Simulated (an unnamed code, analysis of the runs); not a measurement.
## (C≡C)1 chain with methyl sulfide ends, between Au electrodes: current against bias, fitted and tested on a withheld row

System: (C≡C)1 chain with methyl sulfide ends, between Au electrodes, 74 Au, 2 S, 4 C and 6 H in the cell. Electrodes: Au; the apex atoms were set 6.206 Å apart; the free molecule is CSC#CSC. Cell as run: a = 8.825, b = 8.825, c = 27.486 Å, angles 90.0, 90.0, 60.0°, 86 atoms.

Method: DFT PBE, plane waves, PAW; relaxation of a junction, electrodes held but for their tips; Landauer integrals over the computed T(E), interpolated linearly between its energies (unnamed code). Semilocal functionals put a molecule's frontier levels too near the Fermi level, so conductances off resonance usually come out too high. The mesh of 4 × 4 points across the current is coarse: where the lead's channel count steps, T(E) can show bumps that belong to the mesh. The free region is short: held atoms still bear up to 0.8 eV/Å after a relaxation. Spin-orbit coupling is left out, which matters for the bands of heavy atoms.

Current from the zero-bias T(E). The two levels move by half the bias each and T(E) is held rigid.

The table, with one value held back:

| bias (V) | current (μA) |
| --- | --- |
| 0 | 0.000 |
| 0.1 | 0.225 |
| 0.2 | 0.455 |
| 0.3 | 0.698 |
| 0.4 | 0.966 |
| 0.5 | 1.245 |
| 0.6 | 1.496 |
| 0.7 | ? |
| 0.8 | 1.925 |

**Question.** Choose a law, fit it, and give the withheld current (bias = 0.7 V).

**Law.** With a transmission fixed at zero bias and a window split evenly, the current is odd in the bias: the first term is the conductance and the next ones follow the change of the transmission across the window. In symbols, I = c1 V + c3 V³ + c5 V⁵, with current in μA.

**Fit.** Least squares on 7 rows gives c1 = 2.23222, c3 = 1.39036 and c5 = -1.7501.

| bias (V) | computed | fit | computed − fit |
| --- | --- | --- | --- |
| 0.1 | 0.225 | 0.2246 | 0.0004 |
| 0.2 | 0.455 | 0.4570 | -0.0020 |
| 0.3 | 0.698 | 0.7030 | -0.0050 |
| 0.4 | 0.966 | 0.9640 | 0.0020 |
| 0.5 | 1.245 | 1.2352 | 0.0098 |
| 0.6 | 1.496 | 1.5036 | -0.0076 |
| 0.8 | 1.925 | 1.9242 | 0.0008 |

In this fit the linear term is a conductance of 0.0288 G₀ (G₀ = 77.48 μS).

**Prediction.** At bias = 0.7 V the law predicts 1.7453 μA. The computed value is 1.716 μA, 0.0293 below the prediction (1.7 % of it). The row lies between fitted rows, so this is an interpolation. The miss is 5.7 times the rms residual of the fit, 0.0052.

So the prediction fails: the law follows the fitted rows but not this one.

Run time: 6.6 min on 1 × NVIDIA GB200 (shared by up to 2 runs) with 16 threads of Arm Neoverse V2, shared host (unnamed code, SCF, transmission and DOS, PBE, H3Au37C2S, 86 atoms, k-mesh 4×4×1, cutoff 420 eV).

[Hosts, paths, dates, database ids (printed as entryN), source tags and the programs' standing remarks are cut or masked in the printed files.]
